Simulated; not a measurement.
# Deformation potentials of Ta2O5 (Pmmm) by GW, part 2 of 3

Aim: how the gap of Ta2O5 (Pmmm) follows strain, by a semilocal functional, a hybrid and G0W0.

A semilocal functional, HSE06 and G0W0, plane waves, PAW. Known limits of the many-body steps: not at the basis limit; no spin-orbit coupling; coarse k mesh.

So far. Step 3 (Unstrained: G0W0): The gap on the mesh goes from 0.20 eV to 1.27 eV, a correction of +1.07 eV. The program marks an edge row as in doubt. Between the two edge states, bare exchange in place of the xc potential would open the gap by 10.71 eV, and correlation takes back 9.64 eV. The start differs from the 0.22 eV found before because the density comes from another mesh. Step 4 (Unstrained: HSE06): The gap stands +1.26 eV against LDA.

## (5) Hydrostatic -0.5 %: LDA

This step: DFT, LDA, plane waves, PAW; PAW set soft_1.

The cell differs from the one that the last finished run ended in (a 3.677 → 3.659 Å, b 3.897 → 3.878 Å, c 6.217 → 6.186 Å).

input.yaml reads:

```yaml
crystal:
  lattice:
    - [3.658615, 0.0, 0.0]
    - [0.0, 3.877515, 0.0]
    - [0.0, 0.0, 6.185915]
  atoms:
    - { symbol: Ta, position: [0.5, 0.0, 0.5] }
    - { symbol: Ta, position: [0.0, 0.0, 0.0] }
    - { symbol: O, position: [0.0, 0.0, 0.3220897838] }
    - { symbol: O, position: [0.0, 0.0, 0.6779102162] }
    - { symbol: O, position: [0.5, 0.5, 0.5] }
    - { symbol: O, position: [0.5, 0.0, 0.0] }
    - { symbol: O, position: [0.0, 0.5, 0.0] }
kpoints:
  mp_grid: { grid: [6, 6, 4] }
  band_path:
    path:
      - [0.0, 0.0, 0.0]
      - [0.5, 0.0, 0.0]
      - [0.5, 0.5, 0.0]
      - [0.0, 0.5, 0.0]
      - [0.0, 0.0, 0.5]
      - [0.5, 0.0, 0.5]
      - [0.5, 0.5, 0.5]
      - [0.0, 0.5, 0.5]
    npoints: 1
hamiltonian:
  xc: lda
  pseudopotentials: { kind: paw, paw: { folder: soft_1 }, xc_functional: pbe }
scf:
  occupations: { method: fermi_dirac, width: 0.02 }
  n_extra_bands: 6
output:
  eigenvalues: true
```

Started as:

```sh
$ dft run input.yaml --threads 3 --pin off --max-ram 92160MiB --backend cuda --events-out ev --progress --plain --runs-dir out --devices 1 --max-vram 13GiB
```

Numbers of over 12 decimals in the logs are rounded to 6 here.

The program printed:

```text
[...]
GPUs: using 1 of 1 available (devices: 1).
[...]
GPU FFT provider: cuFFT
GPU libraries: cuBLAS 13.8.2, cuFFT 12.4.0, cuSOLVER 12.3.4
Crystal: 7 atoms, lattice volume = 87.755 Å³
Basis set: ecut = 420 eV, 1721 PW (Γ)
Bands: 34, of which v1, the nominal top of the filled ones, is band 28 counted from 1 (27 counted from 0)
Symmetry: 8 space group operations
[...]
k-points: 48 of 144
[...]
GPU buffer pool allocated for 30375 grid points (all kernels)
[...]
SCF iter   1: F=—  HF=-22149.531612 eV  |F-HF|=—  |Δ(HF+E_count)|=         —  Δρ=7.41e-2  dr2=4.91e0  ethr=3.10e-3  ⟨swp⟩=6.0  Hψ=6105  notcnv=0
[...]
SCF iter  12: F=-22148.184354 eV  HF=-22148.184354 eV  |F-HF|=1.09e-8  |Δ(HF+E_count)|=   3.56e-8  Δρ=4.45e-6  dr2=1.75e-8  ethr=1.79e-10  ⟨swp⟩=1.0  Hψ=4206  notcnv=0
SCF 1 converged in 12 iterations: F = -22148.184354 eV  dr2 = 1.75e-8
[...]
SCF converged after 12 iterations
Free energy (F): -22148.184354 eV
[...]
Internal energy: -22148.184333 eV  (E = F + TS)
E sigma→0 (E₀):  -22148.184344 eV
Entropy (-TS):   -0.000021 eV (-0.003 meV/atom)
Fermi energy:    9.079886 eV
[...]
--- Band table (eV; the first three rows and the last of 48) ---
  k-point 0: bands = [... 24 lower, 7.4058, 8.0820, 8.1084, 8.2689, 9.3097, 9.7514, 10.1844, 11.0859, ... 2 higher]
  k-point 1: bands = [... 24 lower, 6.9828, 7.7170, 8.0953, 8.2668, 9.7613, 9.7789, 10.3308, 11.2305, ... 2 higher]
  k-point 2: bands = [... 24 lower, 6.9376, 7.6000, 8.0835, 8.2643, 9.7714, 10.2499, 10.5043, 11.2142, ... 2 higher]
  k-point 47: bands = [... 24 lower, 5.7022, 6.4262, 8.0438, 8.9462, 9.8652, 12.3696, 12.4397, 13.2777, ... 2 higher]
```

Elapsed: 7.1 s, on 1 × NVIDIA H100 80GB HBM3 (shared by 6 runs) with 3 threads of AMD EPYC 7R13 (Zen 3), shared host; peak memory 0.91 GiB; 6.3 s of CPU time.

Numbers from this step:

```yaml
gap: 0.2508 eV
valence_top_at: R
conduction_bottom_at: X
least_direct_gap: 0.3331 eV
```

The gap is indirect, with the least direct gap 0.08 eV higher.

## (6) Hydrostatic -0.5 %: G0W0

This step: G0W0 on LDA, plane waves, PAW; PAW set soft_1.

input.yaml, the sections that differ from step 5:

```yaml
kpoints:
  mp_grid: { grid: [4, 4, 2] }
scf:
  occupations: { method: fixed }
gw:
  n_empty_bands: 335
  ecut_chi: 140
  qp_bands: [v2, c2]
  qp_kpoints: band_edges
  screening: { model: contour_deformation }
# crystal, hamiltonian: as in step 5
# output: removed
```

The program printed:

```text
GPUs: using 1 of 1 available (devices: 1).
[...]
GPU FFT provider: cuFFT
GPU libraries: cuBLAS 13.8.2, cuFFT 12.4.0, cuSOLVER 12.3.4
Crystal: 7 atoms, lattice volume = 87.755 Å³
Basis set: ecut = 420 eV, 1721 PW (Γ)
Bands: 35, of which v1, the nominal top of the filled ones, is band 28 counted from 1 (27 counted from 0)
Symmetry: 8 space group operations
[...]
k-points: 18 of 32
[...]
16    30     12.3883   -15.2516    -5.5412   -21.7558  0.6737    13.3342    13.3514  root
    17    27      8.0565   -26.0238     4.7206   -21.1177  0.6839     7.8635     7.8710  root
    17    28      8.9565   -26.4506     4.8205   -21.4060  0.6866     8.7185     8.7324  root ?
    17    29      9.8482   -12.7418    -5.9031   -19.6021  0.7040    10.7915    10.8054  root
    17    30     12.3553   -15.9899    -5.2086   -22.2654  0.7244    13.4017    13.4222  root
[key lines of the parts left out:]
SCF converged after 12 iterations
Free energy (F): -22148.114768 eV
Fermi energy:    8.956504 eV
```

Wall time 30 s (1 × NVIDIA H100 80GB HBM3 (shared by 6 runs) with 3 threads); peak memory 1.6 GiB; 50 s of CPU time.

Numbers from this step:

```
bands summed                                 : 363
RPA ε∞ on this mesh (eigenvalues)            : 6.845, 7.336, 11.48
plane waves in the screening matrix          : 327
G0W0 gap on the mesh                         : 1.325 eV
k of the valence top                         : -0.5, -0.5, -0.5
k of the conduction bottom                   : -0.5, 0, 0
starting gap on the mesh                     : 0.2247 eV
least direct G0W0 gap on the computed points : 1.488 eV
```

The gap on the mesh goes from 0.22 eV to 1.32 eV, a correction of +1.10 eV. The program marks an edge row as in doubt. Between the two edge states, bare exchange in place of the xc potential would open the gap by 10.73 eV, and correlation takes back 9.63 eV. The start differs from the 0.25 eV found before because the density comes from another mesh.

## (7) Hydrostatic -0.5 %: HSE06

This step: DFT, HSE06, plane waves, PAW; PAW set soft_1.

input.yaml reads:

```yaml
crystal:
  lattice:
    - [3.658615, 0.0, 0.0]
    - [0.0, 3.877515, 0.0]
    - [0.0, 0.0, 6.185915]
  atoms:
    - { symbol: Ta, position: [0.5, 0.0, 0.5] }
    - { symbol: Ta, position: [0.0, 0.0, 0.0] }
    - { symbol: O, position: [0.0, 0.0, 0.3220897838] }
    - { symbol: O, position: [0.0, 0.0, 0.6779102162] }
    - { symbol: O, position: [0.5, 0.5, 0.5] }
    - { symbol: O, position: [0.5, 0.0, 0.0] }
    - { symbol: O, position: [0.0, 0.5, 0.0] }
kpoints:
  mp_grid: { grid: [4, 4, 2] }
  band_path:
    path:
      - [0.0, 0.0, 0.0]
      - [0.5, 0.0, 0.0]
      - [0.5, 0.5, 0.0]
      - [0.0, 0.5, 0.0]
      - [0.0, 0.0, 0.5]
      - [0.5, 0.0, 0.5]
      - [0.5, 0.5, 0.5]
      - [0.0, 0.5, 0.5]
    npoints: 1
hamiltonian:
  xc: hse06
  pseudopotentials: { kind: paw, paw: { folder: soft_1 } }
scf:
  occupations: { method: fixed }
  n_extra_bands: 6
output:
  eigenvalues: true
  write_density: true
  write_potential: true
  elf: true
  volumetric_format: npy
```

The program printed:

```text
[...]
GPUs: using 1 of 1 available (devices: 1).
[...]
GPU FFT provider: cuFFT
GPU libraries: cuBLAS 13.8.2, cuFFT 12.4.0, cuSOLVER 12.3.4
Crystal: 7 atoms, lattice volume = 87.755 Å³
Basis set: ecut = 420 eV, 1721 PW (Γ)
Bands: 34, of which v1, the nominal top of the filled ones, is band 28 counted from 1 (27 counted from 0)
Symmetry: 8 space group operations
[...]
k-points: 18 of 32
[...]
Fermi energy:    8.346538 eV
[...]
--- Band table (eV; the first three rows and the last of 18) ---
  k-point 0: bands = [... 24 lower, 6.7611, 7.4511, 7.4974, 7.6328, 10.2253, 10.4954, 10.9129, 12.0792, ... 2 higher]
  k-point 1: bands = [... 24 lower, 6.0706, 7.0613, 7.4335, 7.6280, 10.5154, 11.1623, 11.1768, 12.1815, ... 2 higher]
  k-point 2: bands = [... 24 lower, 6.0730, 6.7465, 6.9745, 7.3619, 10.3962, 12.1118, 12.1854, 12.3601, ... 2 higher]
  k-point 17: bands = [... 24 lower, 5.0021, 5.6156, 7.3980, 8.3465, 10.8303, 13.0828, 13.3927, 14.2902, ... 2 higher]
[key lines of the parts left out:]
Free energy (F): -22708.736651 eV
```

Elapsed: 26 s, on 1 × NVIDIA H100 80GB HBM3 (shared by 6 runs) with 3 threads; peak memory 1.2 GiB.

Numbers from this step:

- gap: 1.525 eV
- valence top at: R
- conduction bottom at: X
- least direct gap: 1.871 eV

The gap stands +1.27 eV against LDA.

## (8) Hydrostatic +2.0 %: LDA

This step: DFT, LDA, plane waves, PAW; PAW set soft_1.

The cell differs from the one that the last finished run ended in (a 3.659 → 3.751 Å, b 3.878 → 3.975 Å, c 6.186 → 6.341 Å).

input.yaml reads:

```yaml
crystal:
  lattice:
    - [3.75054, 0.0, 0.0]
    - [0.0, 3.97494, 0.0]
    - [0.0, 0.0, 6.34134]
  atoms:
    - { symbol: Ta, position: [0.5, 0.0, 0.5] }
    - { symbol: Ta, position: [0.0, 0.0, 0.0] }
    - { symbol: O, position: [0.0, 0.0, 0.3211426844] }
    - { symbol: O, position: [0.0, 0.0, 0.6788573156] }
    - { symbol: O, position: [0.5, 0.5, 0.5] }
    - { symbol: O, position: [0.5, 0.0, 0.0] }
    - { symbol: O, position: [0.0, 0.5, 0.0] }
kpoints:
  mp_grid: { grid: [6, 6, 4] }
  band_path:
    path:
      - [0.0, 0.0, 0.0]
      - [0.5, 0.0, 0.0]
      - [0.5, 0.5, 0.0]
      - [0.0, 0.5, 0.0]
      - [0.0, 0.0, 0.5]
      - [0.5, 0.0, 0.5]
      - [0.5, 0.5, 0.5]
      - [0.0, 0.5, 0.5]
    npoints: 1
hamiltonian:
  xc: lda
  pseudopotentials: { kind: paw, paw: { folder: soft_1 }, xc_functional: pbe }
scf:
  occupations: { method: fermi_dirac, width: 0.02 }
  n_extra_bands: 6
output:
  eigenvalues: true
```

The program printed:

```text
[...]
GPUs: using 1 of 1 available (devices: 1).
[...]
GPU FFT provider: cuFFT
GPU libraries: cuBLAS 13.8.2, cuFFT 12.4.0, cuSOLVER 12.3.4
Crystal: 7 atoms, lattice volume = 94.538 Å³
Basis set: ecut = 420 eV, 1853 PW (Γ)
Bands: 34, of which v1, the nominal top of the filled ones, is band 28 counted from 1 (27 counted from 0)
Symmetry: 8 space group operations
[...]
k-points: 48 of 144
[...]
--- Band table (eV; the first three rows and the last of 48) ---
  k-point 0: bands = [... 24 lower, 6.3763, 6.9535, 7.0545, 7.2693, 8.0551, 8.5439, 8.8916, 9.8221, ... 2 higher]
  k-point 1: bands = [... 24 lower, 5.7657, 6.8020, 6.9382, 7.2675, 8.4667, 8.5513, 9.0253, 10.0096, ... 2 higher]
  k-point 2: bands = [... 24 lower, 5.6887, 6.7077, 6.9246, 7.2653, 8.5587, 8.8753, 9.1792, 9.9975, ... 2 higher]
  k-point 47: bands = [... 24 lower, 4.8982, 5.5580, 7.0469, 7.8984, 8.5762, 10.7031, 10.9271, 11.7058, ... 2 higher]
[key lines of the parts left out:]
SCF converged after 12 iterations
Free energy (F): -22147.846809 eV
Fermi energy:    7.964720 eV
```

Wall time 13 s (1 × NVIDIA H100 80GB HBM3 (shared by 6 runs) with 3 threads); peak memory 0.93 GiB.

Numbers from this step:

```
gap                  : 0.1231 eV
valence top at       : R
conduction bottom at : X
least direct gap     : 0.1808 eV
```

The gap is indirect, with the least direct gap 0.06 eV higher.

## (9) Hydrostatic +2.0 %: G0W0

This step: G0W0 on LDA, plane waves, PAW; PAW set soft_1.

input.yaml, the sections that differ from step 8:

```yaml
kpoints:
  mp_grid: { grid: [4, 4, 2] }
scf:
  occupations: { method: fixed }
gw:
  n_empty_bands: 335
  ecut_chi: 140
  qp_bands: [v2, c2]
  qp_kpoints: band_edges
  screening: { model: contour_deformation }
# crystal, hamiltonian: as in step 8
# output: removed
```

The program printed:

```text
GPUs: using 1 of 1 available (devices: 1).
[...]
GPU FFT provider: cuFFT
GPU libraries: cuBLAS 13.8.2, cuFFT 12.4.0, cuSOLVER 12.3.4
Crystal: 7 atoms, lattice volume = 94.538 Å³
Basis set: ecut = 420 eV, 1853 PW (Γ)
Bands: 35, of which v1, the nominal top of the filled ones, is band 28 counted from 1 (27 counted from 0)
Symmetry: 8 space group operations
[...]
k-points: 18 of 32
[...]
1    30      8.8613   -13.0863    -5.4260   -19.3233  0.5447     9.4776     9.6723  root ?
[...]
17    27      7.0586   -25.7962     4.7931   -20.9248  0.5249     6.9767     6.9805  root ?
    17    28      7.9129   -26.2459     4.9156   -21.2289  0.5378     7.7983     7.8115  root ?
    17    29      8.5572   -12.5926    -5.9650   -19.4389  0.5450     9.2249     9.4385  root ?
    17    30     10.6860   -15.7295    -5.1920   -21.9194  0.5639    11.4419    11.6840  root ?
[key lines of the parts left out:]
SCF converged after 12 iterations
Free energy (F): -22147.782209 eV
Fermi energy:    7.912926 eV
```

Wall time 37 s (1 × NVIDIA H100 80GB HBM3 (shared by 6 runs) with 3 threads); peak memory 1.7 GiB.

This step gave:

```
bands summed                                 : 363
RPA ε∞ on this mesh (eigenvalues)            : 7.047, 7.826, 22.56
plane waves in the screening matrix          : 353
G0W0 gap on the mesh                         : 1.017 eV
k of the valence top                         : -0.5, -0.5, -0.5
k of the conduction bottom                   : -0.5, 0, 0
starting gap on the mesh                     : 0.08959 eV
least direct G0W0 gap on the computed points : 1.144 eV
```

The gap on the mesh goes from 0.09 eV to 1.02 eV, a correction of +0.93 eV. The program marks an edge row as in doubt. Between the two edge states, bare exchange in place of the xc potential would open the gap by 10.67 eV, and correlation takes back 9.74 eV. The start differs from the 0.12 eV found before because the density comes from another mesh.

## (10) Hydrostatic +2.0 %: HSE06

This step: DFT, HSE06, plane waves, PAW; PAW set soft_1.

Changes to input.yaml since step 9:

```diff
@@ -15,12 +15,20 @@
   mp_grid: { grid: [4, 4, 2] }
+  band_path:
+    path:
+      - [0.0, 0.0, 0.0]
+      - [0.5, 0.0, 0.0]
+      - [0.5, 0.5, 0.0]
+      - [0.0, 0.5, 0.0]
+      - [0.0, 0.0, 0.5]
+      - [0.5, 0.0, 0.5]
+      - [0.5, 0.5, 0.5]
+      - [0.0, 0.5, 0.5]
+    npoints: 1
 hamiltonian:
-  xc: lda
-  pseudopotentials: { kind: paw, paw: { folder: soft_1 }, xc_functional: pbe }
+  xc: hse06
+  pseudopotentials: { kind: paw, paw: { folder: soft_1 } }
 scf:
   occupations: { method: fixed }
-gw:
-  n_empty_bands: 335
-  ecut_chi: 140
-  qp_bands: [v2, c2]
-  qp_kpoints: band_edges
-  screening: { model: contour_deformation }
+  n_extra_bands: 6
+output:
+  eigenvalues: true
```

The program printed:

```text
[...]
GPUs: using 1 of 1 available (devices: 1).
[...]
GPU FFT provider: cuFFT
GPU libraries: cuBLAS 13.8.2, cuFFT 12.4.0, cuSOLVER 12.3.4
Crystal: 7 atoms, lattice volume = 94.538 Å³
Basis set: ecut = 420 eV, 1853 PW (Γ)
Bands: 34, of which v1, the nominal top of the filled ones, is band 28 counted from 1 (27 counted from 0)
Symmetry: 8 space group operations
[...]
k-points: 18 of 32
[...]
Fermi energy:    7.339102 eV
[...]
--- Band table (eV; the first three rows and the last of 18) ---
  k-point 0: bands = [... 24 lower, 5.7468, 6.3490, 6.5314, 6.6965, 8.9214, 9.2275, 9.5508, 10.7832, ... 2 higher]
  k-point 1: bands = [... 24 lower, 4.9368, 6.2163, 6.3281, 6.6921, 9.2417, 9.7310, 9.7819, 10.9454, ... 2 higher]
  k-point 2: bands = [... 24 lower, 4.9440, 5.7800, 5.8873, 6.4036, 9.0633, 10.7545, 10.8103, 10.8672, ... 2 higher]
  k-point 17: bands = [... 24 lower, 4.2233, 4.7594, 6.4258, 7.3391, 9.4862, 11.3441, 11.8031, 12.6417, ... 2 higher]
[key lines of the parts left out:]
Free energy (F): -22708.555989 eV
```

Run time: 30 s. Hardware: 1 × NVIDIA H100 80GB HBM3 (shared by 6 runs) with 3 threads; peak memory 1.2 GiB.

This step gave:

| Quantity | Value |
| --- | --- |
| gap | 1.294 eV |
| valence top at | R |
| conduction bottom at | X |
| least direct gap | 1.629 eV |

The gap stands +1.17 eV against LDA.

## (11) Uniaxial along z -1.5 %: LDA

This step: DFT, LDA, plane waves, PAW; PAW set soft_1.

The cell differs from the one that the last finished run ended in (a 3.751 → 3.677 Å, b 3.975 → 3.897 Å, c 6.341 → 6.124 Å).

input.yaml reads:

```yaml
crystal:
  lattice:
    - [3.677, 0.0, 0.0]
    - [0.0, 3.897, 0.0]
    - [0.0, 0.0, 6.123745]
  atoms:
    - { symbol: Ta, position: [0.5, 0.0, 0.5] }
    - { symbol: Ta, position: [0.0, 0.0, 0.0] }
    - { symbol: O, position: [0.0, 0.0, 0.322613802] }
    - { symbol: O, position: [0.0, 0.0, 0.677386198] }
    - { symbol: O, position: [0.5, 0.5, 0.5] }
    - { symbol: O, position: [0.5, 0.0, 0.0] }
    - { symbol: O, position: [0.0, 0.5, 0.0] }
kpoints:
  mp_grid: { grid: [6, 6, 4] }
  band_path:
    path:
      - [0.0, 0.0, 0.0]
      - [0.5, 0.0, 0.0]
      - [0.5, 0.5, 0.0]
      - [0.0, 0.5, 0.0]
      - [0.0, 0.0, 0.5]
      - [0.5, 0.0, 0.5]
      - [0.5, 0.5, 0.5]
      - [0.0, 0.5, 0.5]
    npoints: 1
hamiltonian:
  xc: lda
  pseudopotentials: { kind: paw, paw: { folder: soft_1 }, xc_functional: pbe }
scf:
  occupations: { method: fermi_dirac, width: 0.02 }
  n_extra_bands: 6
output:
  eigenvalues: true
  write_density: true
  write_potential: true
  elf: true
  volumetric_format: npy
```

The program printed:

```text
[...]
GPUs: using 1 of 1 available (devices: 1).
[...]
GPU FFT provider: cuFFT
GPU libraries: cuBLAS 13.8.2, cuFFT 12.4.0, cuSOLVER 12.3.4
Crystal: 7 atoms, lattice volume = 87.749 Å³
Basis set: ecut = 420 eV, 1713 PW (Γ)
Bands: 34, of which v1, the nominal top of the filled ones, is band 28 counted from 1 (27 counted from 0)
Symmetry: 8 space group operations
[...]
k-points: 48 of 144
[...]
--- Band table (eV; the first three rows and the last of 48) ---
  k-point 0: bands = [... 24 lower, 7.4836, 8.0999, 8.1693, 8.2815, 9.2882, 9.7148, 10.1461, 11.0995, ... 2 higher]
  k-point 1: bands = [... 24 lower, 6.9172, 7.7733, 8.0864, 8.2789, 9.7262, 9.7938, 10.2930, 11.2084, ... 2 higher]
  k-point 2: bands = [... 24 lower, 6.8676, 7.6492, 8.0740, 8.2758, 9.7378, 10.3009, 10.4664, 11.1897, ... 2 higher]
  k-point 47: bands = [... 24 lower, 5.7727, 6.4308, 8.0655, 8.9395, 9.8787, 12.2755, 12.3544, 13.2054, ... 2 higher]
[key lines of the parts left out:]
SCF converged after 12 iterations
Free energy (F): -22148.100677 eV
Fermi energy:    9.057281 eV
```

Elapsed: 12 s, on 1 × NVIDIA H100 80GB HBM3 (shared by 6 runs) with 3 threads; peak memory 0.92 GiB.

Numbers from this step:

| Quantity | Value |
| --- | --- |
| gap | 0.2311 eV |
| valence top at | R |
| conduction bottom at | X |
| least direct gap | 0.2749 eV |

The gap is indirect, with the least direct gap 0.04 eV higher.

## (12) Uniaxial along z -1.5 %: G0W0

This step: G0W0 on LDA, plane waves, PAW; PAW set soft_1.

input.yaml, the sections that differ from step 11:

```yaml
kpoints:
  mp_grid: { grid: [4, 4, 2] }
scf:
  occupations: { method: fixed }
gw:
  n_empty_bands: 335
  ecut_chi: 140
  qp_bands: [v2, c2]
  qp_kpoints: band_edges
  screening: { model: contour_deformation }
# crystal, hamiltonian: as in step 11
# output: removed
```

The program printed:

```text
GPUs: using 1 of 1 available (devices: 1).
[...]
GPU FFT provider: cuFFT
GPU libraries: cuBLAS 13.8.2, cuFFT 12.4.0, cuSOLVER 12.3.4
Crystal: 7 atoms, lattice volume = 87.749 Å³
Basis set: ecut = 420 eV, 1713 PW (Γ)
Bands: 35, of which v1, the nominal top of the filled ones, is band 28 counted from 1 (27 counted from 0)
Symmetry: 8 space group operations
[...]
k-points: 18 of 32
[...]
16    30     12.2997   -15.2493    -5.5310   -21.7252  0.6537    13.1923    13.2446  root
    17    27      8.0780   -25.9570     4.7439   -21.0588  0.6555     7.9106     7.9237  root ?
    17    28      8.9496   -26.3825     4.7377   -21.3563  0.6593     8.7457     8.6611  root ?
    17    29      9.8614   -12.8448    -5.8744   -19.6615  0.6715    10.7337    10.8037  root
    17    30     12.2605   -15.9759    -5.1921   -22.2198  0.6944    13.2381    13.3123  root
[key lines of the parts left out:]
SCF converged after 12 iterations
Free energy (F): -22148.028527 eV
Fermi energy:    8.949574 eV
```

Wall time 37 s (1 × NVIDIA H100 80GB HBM3 (shared by 6 runs) with 3 threads); peak memory 1.6 GiB.

This step gave:

| Property | Result |
| --- | --- |
| bands summed | 363 |
| RPA ε∞ on this mesh (eigenvalues) | 7.345, 7.399, 13.64 |
| plane waves in the screening matrix | 331 |
| G0W0 gap on the mesh | 1.353 eV |
| k of the valence top | -0.5, -0.5, -0.5 |
| k of the conduction bottom | -0.5, 0, 0 |
| starting gap on the mesh | 0.2042 eV |
| least direct G0W0 gap on the computed points | 1.477 eV |

The gap on the mesh goes from 0.20 eV to 1.35 eV, a correction of +1.15 eV. The program marks an edge row as in doubt. Between the two edge states, bare exchange in place of the xc potential would open the gap by 10.70 eV, and correlation takes back 9.55 eV. The start differs from the 0.23 eV found before because the density comes from another mesh.

(Continued in part 3 of 3.)

[Paths, hosts, dates, memory and timing lines, banners, echoed tables and standing remarks are left out of the program output.]

[Logs are printed without paths, hosts, clocks, repeated set-up lines and the standing remarks that a program may print on its own settings, such as how far it seeks lower states.]

[Runs of the session that timed out or met a known fault of the program may be left out.]

[Cells called generated may have been cut or substituted from an entry of the Crystallography Open Database or the Materials Project.]

[Hosts, paths, dates, database ids (printed as entryN), source tags and the programs' standing remarks are cut or masked in the printed files.]
